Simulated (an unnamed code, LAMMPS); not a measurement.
# Liquid Si0.6C0.4 at 3700 K (146 atoms): cheaper and dearer calculations compared, part 2 of 3

Aim: see how far forces, energy and pressure of liquid Si0.6C0.4 at 3700 K (146 atoms) move when the settings change, and what each change costs. A setting counts as converged where the r.m.s. difference of forces stays under 1 % of the r.m.s. force.

unnamed code; Kohn-Sham DFT, PBE, PAW (set soft_2), plane waves.

The cell: 88 Si and 58 C. The network of bonds at the start is that of the classical potential that made the cell. Only the Γ point is sampled in the main run, in a cell whose shortest periodic width is 12 Å.

So far. Step 4 (Support functions low): Forces differ from the reference by 0.95 meV/Å r.m.s., 0.059 % of their size, well within a tolerance of 1 %; the energy by -1.5 meV/atom. It took 2.5 min and 11 cycles; the reference's time can't be set against it, since the two runs asked for unlike analyses.

## (5) Cutoff 300 eV

The basis is cut, and this run measures the price in accuracy. It goes from 420 to 300 eV.

This step: Kohn-Sham DFT, PBE, PAW (set soft_2), plane waves (unnamed code).

Contents of input.yaml:

```yaml
crystal:
  lattice:
    - [12.1737, 0.0, 0.0]
    - [0.0, 12.1737, 0.0]
    - [0.0, 0.0, 12.1737]
  atoms:
    [... the 146 atom lines of step 3 ...]
kpoints:
  mp_grid: { grid: [1, 1, 1] }
hamiltonian:
  xc: pbe
scf:
  occupations: { method: fermi_dirac, width: 0.025 }
output:
  forces: true
  stress: true
  populations: true
  dos:
    method: { smearing: { sigma: 0.15 } }
    de: 0.1
    projected: { site_lists: { C: [C], Si: [Si] } }
  eigenvalues: true
basis:
  ecutwfc: "300 eV"
```

Run with:

```console
> dft run input.yaml --threads 4 --pin off --max-ram 8192MiB --backend cpu --events-out ev --progress --plain --runs-dir out
```

Numbers of over 12 decimals in the logs are rounded to 6 here.

Output:

```text
Warning: basis.ecutwfc = 300 eV is below the records' recommended 420 eV, and the density's cutoff is lower with it unless basis.ecutrho_ratio is high enough to keep the records' density cutoff: compare with a run at a higher cutoff
[...]
Crystal: 146 atoms, lattice volume = 1804.130 Å³
Basis set: ecut = 300 eV, 21247 PW (Γ), exchange–correlation on 144×144×144 points (8 copies of the dense FFT grid, shifted against one another)
Bands: 438, of which v1, the nominal top of the filled ones, is band 292 counted from 1 (291 counted from 0)
Symmetry: 1 space group operations
[...]
k-points: 1
[...]
SCF iter   1: F=—  HF=-70365.708560 eV  |F-HF|=—  |Δ(HF+E_count)|=         —  Δρ=1.02e-2  dr2=4.61e0  ethr=1.77e-3  ⟨swp⟩=5.0  Hψ=1867  notcnv=0  defer=112
[...]
SCF iter   9: F=-70365.269642 eV  HF=-70365.269642 eV  |F-HF|=1.01e-8  |Δ(HF+E_count)|=   1.30e-8  Δρ=8.01e-7  dr2=2.84e-8  ethr=1.71e-11  ⟨swp⟩=14.0  Hψ=2429  notcnv=0
SCF 1 converged in 9 iterations: F = -70365.269642 eV  dr2 = 2.84e-8
[...]
SCF converged after 9 iterations
Free energy (F): -70365.269642 eV
[...]
Internal energy: -70365.159427 eV  (E = F + TS)
E sigma→0 (E₀):  -70365.214534 eV
Entropy (-TS):   -0.110216 eV (-0.755 meV/atom)
Fermi energy:    9.439689 eV
[...]
--- Forces (eV/Å), atoms counted from 1 ---
  atom   1  Si    -0.12101812    -1.25576978    -4.28692628
  atom   2  Si    -0.32013735    -0.50113005    -0.04663965
  atom   3  Si     1.04860130    -0.29840971     1.02569946
  atom   4  Si     0.55952325    -0.19468487    -0.60035348
  atom   5  Si     0.21856133    -0.69876587     0.35750712
  atom   6  Si    -1.03459387     1.86269101     1.14642948
  atom   7  Si     0.27918818    -2.28752396    -0.19257013
  atom   8  Si    -1.90115149    -0.34846486     1.40587983
  atom   9  Si    -2.18888347     0.74627798    -0.31470930
  atom  10  Si     0.13764080    -1.26214685    -0.66732381
  atom  11  Si    -1.39589288    -0.62797897     1.57965878
  atom  12  Si     1.30012173     0.73786366     0.91620697
  atom  13  Si     2.17864092     1.89840937    -1.35756390
  atom  14  Si     2.53958224    -1.66137087     0.10380178
[...]
atom 145  C     -1.27257996     0.04396488    -1.92661410
  atom 146  C      0.74304512    -0.58175284    -0.67141483
  max |Σ_I F_I| component: 6.01e-5 eV/Å
--- Stress (GPa, compression-positive) ---
        4.441474       1.793527       0.844691
        1.793527       5.076065       1.094715
        0.844692       1.094714       3.958418
  P = ⅓ Tr σ = 4.4920 GPa (44.920 kbar)
--- Band table (eV) ---
[...]
--- Löwdin populations: 146 sites ---
  site symbol       q [e]
     0     Si      3.5953
     1     Si      3.6844
     2     Si      3.5594
[...]
145      C      4.2280
  spilling = 0.013923 (of n_electrons = 584.000000)
```

It took 25 s on 4 threads of Arm Neoverse V1, shared host; peak memory 1.6 GiB; 95 s of CPU time.

The program notes that the cutoff lies under the one recommended for these potentials.

Forces differ from the reference by 50 meV/Å r.m.s., 3.2 % of their size, over a tolerance of 1 %; the energy by +60 meV/atom and the pressure by +0.24 GPa. The setting is coarser than the default on purpose.

## (6) Accuracy high

The program's preset is set to high. The cutoff stays at 420 eV, so this doesn't test the plane-wave basis.

input.yaml: that of step 5 with these lines changed.

```diff
@@ -18,3 +18,3 @@
   dos:
-    method: { smearing: { sigma: 0.15 } }
+    method: { smearing: { sigma: 0.08 } }
     de: 0.1
@@ -22,3 +22,2 @@
   eigenvalues: true
-basis:
-  ecutwfc: "300 eV"
+accuracy: high
```

Output:

```text
[...]
Crystal: 146 atoms, lattice volume = 1804.130 Å³
Basis set: ecut = 420 eV, 35273 PW (Γ), exchange–correlation on 192×192×192 points (8 copies of the dense FFT grid, shifted against one another)
Bands: 438, of which v1, the nominal top of the filled ones, is band 292 counted from 1 (291 counted from 0)
Symmetry: 1 space group operations
[...]
k-points: 1
[...]
SCF iter   1: F=—  HF=-70374.499934 eV  |F-HF|=—  |Δ(HF+E_count)|=         —  Δρ=8.48e-3  dr2=4.17e0  ethr=1.77e-3  ⟨swp⟩=6.0  Hψ=2052  notcnv=0  defer=44
[...]
SCF iter  10: F=—  HF=-70374.024780 eV  |F-HF|=—  |Δ(HF+E_count)|=   1.57e-9  Δρ=1.79e-7  dr2=1.65e-9  ethr=3.59e-12  ⟨swp⟩=4.0  Hψ=726  notcnv=0
SCF iter  11: F=-70374.024780 eV  HF=-70374.024780 eV  |F-HF|=7.28e-11  |Δ(HF+E_count)|=  1.31e-10  Δρ=5.34e-8  dr2=1.41e-10  ethr=1.00e-12  ⟨swp⟩=3.0  Hψ=1025  notcnv=0
SCF 1 converged in 11 iterations: F = -70374.024780 eV  dr2 = 1.41e-10
[...]
SCF converged after 11 iterations
Free energy (F): -70374.024780 eV
[...]
Internal energy: -70373.914222 eV  (E = F + TS)
E sigma→0 (E₀):  -70373.969501 eV
Entropy (-TS):   -0.110558 eV (-0.757 meV/atom)
Fermi energy:    9.428853 eV
[...]
Σ components = -70374.024780   (vs F -70374.024780, Δ=0.00e0)
--- Forces (eV/Å), atoms counted from 1 ---
  atom   1  Si    -0.11931403    -1.26334281    -4.32929035
  atom   2  Si    -0.30688547    -0.50354073    -0.04067123
  atom   3  Si     1.03906924    -0.30056051     1.01616432
  atom   4  Si     0.55904421    -0.20957889    -0.58810373
[...]
atom 146  C      0.69944845    -0.49937710    -0.60904961
  max |Σ_I F_I| component: 2.43e-6 eV/Å
--- Stress (GPa, compression-positive) ---
        4.282414       1.791744       0.846986
        1.791743       4.773755       1.076471
        0.846986       1.076471       3.710420
  P = ⅓ Tr σ = 4.2555 GPa (42.555 kbar)
--- Band table (eV) ---
[...]
--- Löwdin populations: 146 sites ---
  site symbol       q [e]
     0     Si      3.5955
     1     Si      3.6846
     2     Si      3.5595
[...]
145      C      4.2279
  spilling = 0.013976 (of n_electrons = 584.000000)
```

The job ended after 43 s (4 threads; peak memory 2.5 GiB; 2.8 min of CPU time).

Forces differ from the reference by 0.004 meV/Å r.m.s., 3.0e-4 % of their size, well within a tolerance of 1 %.

## (7) Cutoff 500 eV

The basis is enlarged, to see how much basis error the reference still holds. It goes from 420 to 500 eV.

input.yaml: that of step 6 with these lines changed.

```diff
@@ -22,2 +22,3 @@
   eigenvalues: true
-accuracy: high
+basis:
+  ecutwfc: "500 eV"
```

Output:

```text
[...]
Crystal: 146 atoms, lattice volume = 1804.130 Å³
Basis set: ecut = 500 eV, 45817 PW (Γ), exchange–correlation on 180×180×180 points (8 copies of the dense FFT grid, shifted against one another)
Bands: 438, of which v1, the nominal top of the filled ones, is band 292 counted from 1 (291 counted from 0)
Symmetry: 1 space group operations
[...]
k-points: 1
[...]
SCF iter   1: F=—  HF=-70374.666652 eV  |F-HF|=—  |Δ(HF+E_count)|=         —  Δρ=8.49e-3  dr2=4.17e0  ethr=1.77e-3  ⟨swp⟩=6.0  Hψ=2051  notcnv=0  defer=44
[...]
SCF iter   8: F=—  HF=-70374.190955 eV  |F-HF|=—  |Δ(HF+E_count)|=   1.38e-7  Δρ=2.53e-6  dr2=3.01e-7  ethr=6.89e-10  ⟨swp⟩=2.0  Hψ=614  notcnv=0  defer=118
SCF iter   9: F=-70374.190955 eV  HF=-70374.190955 eV  |F-HF|=7.35e-9  |Δ(HF+E_count)|=   1.76e-8  Δρ=6.95e-7  dr2=2.13e-8  ethr=1.71e-11  ⟨swp⟩=14.0  Hψ=2375  notcnv=0
SCF 1 converged in 9 iterations: F = -70374.190955 eV  dr2 = 2.13e-8
[...]
SCF converged after 9 iterations
Free energy (F): -70374.190955 eV
[...]
Internal energy: -70374.080388 eV  (E = F + TS)
E sigma→0 (E₀):  -70374.135672 eV
Entropy (-TS):   -0.110568 eV (-0.757 meV/atom)
Fermi energy:    9.428765 eV
[...]
Σ components = -70374.190955   (vs F -70374.190955, Δ=0.00e0)
--- Forces (eV/Å), atoms counted from 1 ---
  atom   1  Si    -0.11933975    -1.26326604    -4.32884573
  atom   2  Si    -0.30705468    -0.50336248    -0.04070571
  atom   3  Si     1.03914336    -0.30061357     1.01601333
  atom   4  Si     0.55898794    -0.20953766    -0.58830078
[...]
atom 146  C      0.70037956    -0.50138490    -0.61075323
  max |Σ_I F_I| component: 5.29e-5 eV/Å
--- Stress (GPa, compression-positive) ---
        4.282274       1.792078       0.847365
        1.792078       4.774008       1.076490
        0.847365       1.076489       3.709714
  P = ⅓ Tr σ = 4.2553 GPa (42.553 kbar)
--- Band table (eV) ---
[...]
--- Löwdin populations: 146 sites ---
  site symbol       q [e]
     0     Si      3.5955
     1     Si      3.6847
     2     Si      3.5596
[...]
145      C      4.2279
  spilling = 0.013981 (of n_electrons = 584.000000)
```

Wall time 47 s (4 threads); peak memory 2.9 GiB; 3.1 min of CPU time.

Forces differ from the reference by 0.61 meV/Å r.m.s., 0.038 % of their size, well within a tolerance of 1 %; the energy by -1.1 meV/atom.

## (8) Own harder PAW set (820 eV)

Another set of potentials is tried, to see how much of the result hangs on them. Both sets freeze the same number of core electrons. Besides, the cutoff goes from 420 to 820 eV.

This step: Kohn-Sham DFT, PBE, PAW (dft set), plane waves (unnamed code).

input.yaml, the sections that differ from step 7:

```yaml
hamiltonian:
  xc: pbe
  pseudopotentials: { kind: paw, source: dft }
output:
  forces: true
  stress: true
  populations: true
  dos:
    method: { smearing: { sigma: 0.15 } }
    de: 0.1
    projected: { site_lists: { C: [C], Si: [Si] } }
  eigenvalues: true
# crystal, kpoints, scf: as in step 7
# basis: removed
```

Output:

```text
[...]
Crystal: 146 atoms, lattice volume = 1804.130 Å³
Basis set: ecut = 820 eV, 96105 PW (Γ), exchange–correlation on 240×240×240 points (8 copies of the dense FFT grid, shifted against one another)
Bands: 438, of which v1, the nominal top of the filled ones, is band 292 counted from 1 (291 counted from 0)
Symmetry: 1 space group operations
[...]
k-points: 1
[...]
SCF iter   1: F=—  HF=-70429.162539 eV  |F-HF|=—  |Δ(HF+E_count)|=         —  Δρ=8.66e-2  dr2=4.67e2  ethr=3.10e-3  ⟨swp⟩=9.0  Hψ=2698  notcnv=0  defer=43
[...]
SCF iter  10: F=—  HF=-70366.779835 eV  |F-HF|=—  |Δ(HF+E_count)|=   7.92e-9  Δρ=3.97e-6  dr2=6.78e-7  ethr=1.30e-9  ⟨swp⟩=3.0  Hψ=615  notcnv=0  defer=122
SCF iter  11: F=-70366.779835 eV  HF=-70366.779835 eV  |F-HF|=5.67e-8  |Δ(HF+E_count)|=   1.35e-8  Δρ=1.47e-6  dr2=9.88e-8  ethr=1.71e-11  ⟨swp⟩=18.0  Hψ=3322  notcnv=0
SCF 1 converged in 11 iterations: F = -70366.779835 eV  dr2 = 9.88e-8
[...]
SCF converged after 11 iterations
Free energy (F): -70366.779835 eV
[...]
Internal energy: -70366.669294 eV  (E = F + TS)
E sigma→0 (E₀):  -70366.724564 eV
Entropy (-TS):   -0.110541 eV (-0.757 meV/atom)
Fermi energy:    9.449452 eV
[...]
Σ components = -70366.779835   (vs F -70366.779835, Δ=0.00e0)
--- Forces (eV/Å), atoms counted from 1 ---
  atom   1  Si    -0.11786336    -1.26413822    -4.32542953
  atom   2  Si    -0.30952655    -0.50004609    -0.04082810
  atom   3  Si     1.03844516    -0.29955422     1.01513659
  atom   4  Si     0.55947772    -0.20723238    -0.58757680
[...]
atom 146  C      0.70279402    -0.49718691    -0.61197092
  max |Σ_I F_I| component: 8.95e-5 eV/Å
--- Stress (GPa, compression-positive) ---
        4.298919       1.793744       0.849317
        1.793744       4.782289       1.072207
        0.849317       1.072207       3.718713
  P = ⅓ Tr σ = 4.2666 GPa (42.666 kbar)
--- Band table (eV) ---
[...]
--- Löwdin populations: 146 sites ---
  site symbol       q [e]
     0     Si      3.5940
     1     Si      3.6854
     2     Si      3.5556
[...]
145      C      4.2327
  spilling = 0.013285 (of n_electrons = 584.000000)
```

Wall time 1.9 min (4 threads); peak memory 5.6 GiB; 7.3 min of CPU time.

Keys that differ from the reference: hamiltonian.pseudopotentials.kind = "paw" and hamiltonian.pseudopotentials.source = "dft".

Forces differ from the reference by 3.2 meV/Å r.m.s., 0.20 % of their size. It took 1.9 min and 11 cycles; the reference's time can't be set against it, since the two runs asked for unlike analyses.

## (9) Functional BLYP

BLYP pairs Becke exchange with LYP correlation, a common choice for molecules and liquids; it tends to underbind solids.

This step: Kohn-Sham DFT, BLYP, PAW (set soft_2), plane waves (unnamed code).

input.yaml: that of step 8 with these lines changed.

```diff
@@ -10,4 +10,3 @@
 hamiltonian:
-  xc: pbe
-  pseudopotentials: { kind: paw, source: dft }
+  xc: blyp
 scf:
```

Output:

```text
[...]
Crystal: 146 atoms, lattice volume = 1804.130 Å³
Basis set: ecut = 420 eV, 35273 PW (Γ), exchange–correlation on 180×180×180 points (8 copies of the dense FFT grid, shifted against one another)
Bands: 438, of which v1, the nominal top of the filled ones, is band 292 counted from 1 (291 counted from 0)
Symmetry: 1 space group operations
[...]
k-points: 1
[...]
SCF iter   1: F=—  HF=-70723.049316 eV  |F-HF|=—  |Δ(HF+E_count)|=         —  Δρ=1.58e-2  dr2=7.81e0  ethr=1.77e-3  ⟨swp⟩=6.0  Hψ=2048  notcnv=0  defer=42
[...]
SCF iter   8: F=—  HF=-70721.508811 eV  |F-HF|=—  |Δ(HF+E_count)|=   2.26e-7  Δρ=2.46e-6  dr2=2.37e-7  ethr=6.36e-10  ⟨swp⟩=2.0  Hψ=612  notcnv=0  defer=118
SCF iter   9: F=-70721.508811 eV  HF=-70721.508811 eV  |F-HF|=9.09e-9  |Δ(HF+E_count)|=   1.93e-8  Δρ=6.35e-7  dr2=1.92e-8  ethr=1.71e-11  ⟨swp⟩=13.0  Hψ=2326  notcnv=0
SCF 1 converged in 9 iterations: F = -70721.508811 eV  dr2 = 1.92e-8
[...]
SCF converged after 9 iterations
Free energy (F): -70721.508811 eV
[...]
Internal energy: -70721.402570 eV  (E = F + TS)
E sigma→0 (E₀):  -70721.455691 eV
Entropy (-TS):   -0.106241 eV (-0.728 meV/atom)
Fermi energy:    9.884344 eV
[...]
Σ components = -70721.508811   (vs F -70721.508811, Δ=0.00e0)
--- Forces (eV/Å), atoms counted from 1 ---
  atom   1  Si    -0.04290105    -1.36409453    -4.27233316
  atom   2  Si    -0.43244159    -0.55784051     0.03664422
  atom   3  Si     0.91252852    -0.33614736     1.06067647
  atom   4  Si     0.65215268     0.15463376    -0.77320734
[...]
atom 146  C      0.62090747    -0.41094014    -0.48014065
  max |Σ_I F_I| component: 2.08e-5 eV/Å
--- Stress (GPa, compression-positive) ---
       10.535546       1.831482       0.877442
        1.831482      10.631929       0.954143
        0.877442       0.954144       9.561005
  P = ⅓ Tr σ = 10.2428 GPa (102.428 kbar)
--- Band table (eV) ---
[...]
--- Löwdin populations: 146 sites ---
  site symbol       q [e]
     0     Si      3.5828
     1     Si      3.6719
     2     Si      3.5491
[...]
145      C      4.2403
  spilling = 0.013516 (of n_electrons = 584.000000)
```

The job ended after 41 s (4 threads; peak memory 2.5 GiB).

Forces differ from the reference by 130 meV/Å r.m.s., 8.1 % of their size; the pressure by +6.0 GPa.

## (10) K-mesh 2×2×2

A denser mesh tests the sampling of the Brillouin zone.

This step: Kohn-Sham DFT, PBE, PAW (set soft_2), plane waves (unnamed code).

input.yaml, the sections that differ from step 9:

```yaml
kpoints:
  mp_grid: { grid: [2, 2, 2] }
hamiltonian:
  xc: pbe
output:
  forces: true
  stress: true
  populations: intrinsic
  dos:
    method: { smearing: { sigma: 0.1 } }
    de: 0.1
    projected: { site_lists: { C: [C], Si: [Si] } }
  eigenvalues: true
# crystal, scf: as in step 9
```

Output:

```text
[...]
Crystal: 146 atoms, lattice volume = 1804.130 Å³
Basis set: ecut = 420 eV, 35273 PW (Γ), exchange–correlation on 180×180×180 points (8 copies of the dense FFT grid, shifted against one another)
Bands: 438, of which v1, the nominal top of the filled ones, is band 292 counted from 1 (291 counted from 0)
Symmetry: 1 space group operations
[...]
k-points: 8
[...]
SCF iter   1: F=—  HF=-70374.364144 eV  |F-HF|=—  |Δ(HF+E_count)|=         —  Δρ=7.16e-3  dr2=2.99e0  ethr=1.77e-3  ⟨swp⟩=6.0  Hψ=16434  notcnv=0  defer=361
[...]
SCF iter   8: F=—  HF=-70374.066955 eV  |F-HF|=—  |Δ(HF+E_count)|=   4.71e-8  Δρ=1.53e-6  dr2=1.49e-7  ethr=3.25e-10  ⟨swp⟩=2.0  Hψ=4899  notcnv=0  defer=944
SCF iter   9: F=-70374.066955 eV  HF=-70374.066955 eV  |F-HF|=7.28e-9  |Δ(HF+E_count)|=  7.71e-10  Δρ=4.55e-7  dr2=1.32e-8  ethr=1.71e-11  ⟨swp⟩=14.0  Hψ=18605  notcnv=0
SCF 1 converged in 9 iterations: F = -70374.066955 eV  dr2 = 1.32e-8
[...]
SCF converged after 9 iterations
Free energy (F): -70374.066955 eV
[...]
Internal energy: -70373.966617 eV  (E = F + TS)
E sigma→0 (E₀):  -70374.016786 eV
Entropy (-TS):   -0.100338 eV (-0.687 meV/atom)
Fermi energy:    9.403570 eV
[...]
Σ components = -70374.066955   (vs F -70374.066955, Δ=0.00e0)
--- Forces (eV/Å), atoms counted from 1 ---
  atom   1  Si     0.10312560    -1.47422899    -4.35315095
  atom   2  Si    -0.30662140    -0.34189747    -0.26505526
  atom   3  Si     1.06827791    -0.36065905     0.95355309
  atom   4  Si     0.60411274    -0.12621313    -0.49416407
[...]
atom 146  C      0.87731532    -0.40502542    -0.80968603
  max |Σ_I F_I| component: 4.83e-5 eV/Å
--- Stress (GPa, compression-positive) ---
        4.366833       1.600997       0.785032
        1.600997       4.198817       1.200692
        0.785032       1.200692       4.468502
  P = ⅓ Tr σ = 4.3447 GPa (43.447 kbar)
--- Band table (eV; the first three rows and the last of 8) ---
[...]
--- intrinsic populations: 146 sites ---
  site symbol       q [e]
     0     Si      3.6339
     1     Si      3.7268
     2     Si      3.6126
[...]
145      C      4.2883
  spilling = -0.000000 (of n_electrons = 584.000000)
```

It took 9.7 min on 4 threads; peak memory 6.7 GiB.

The program notes that it cut back its work space to fit the memory limit.

Forces differ from the reference by 144 meV/Å r.m.s., 9.0 % of their size, far over a tolerance of 1 %; the energy by -0.29 meV/atom and the pressure by +0.089 GPa. It took 9.7 min and 9 cycles; the reference's time can't be set against it, since the two runs asked for unlike analyses. This is the tighter run, so the reference isn't converged in this setting (nor is this run shown to be).

(Continued in part 3 of 3.)

[Logs are printed without paths, hosts, clocks, repeated set-up lines and the standing remarks that a program may print on its own settings, such as how far it seeks lower states.]

[Hosts, paths, dates, database ids (printed as entryN), source tags and the programs' standing remarks are cut or masked in the printed files.]
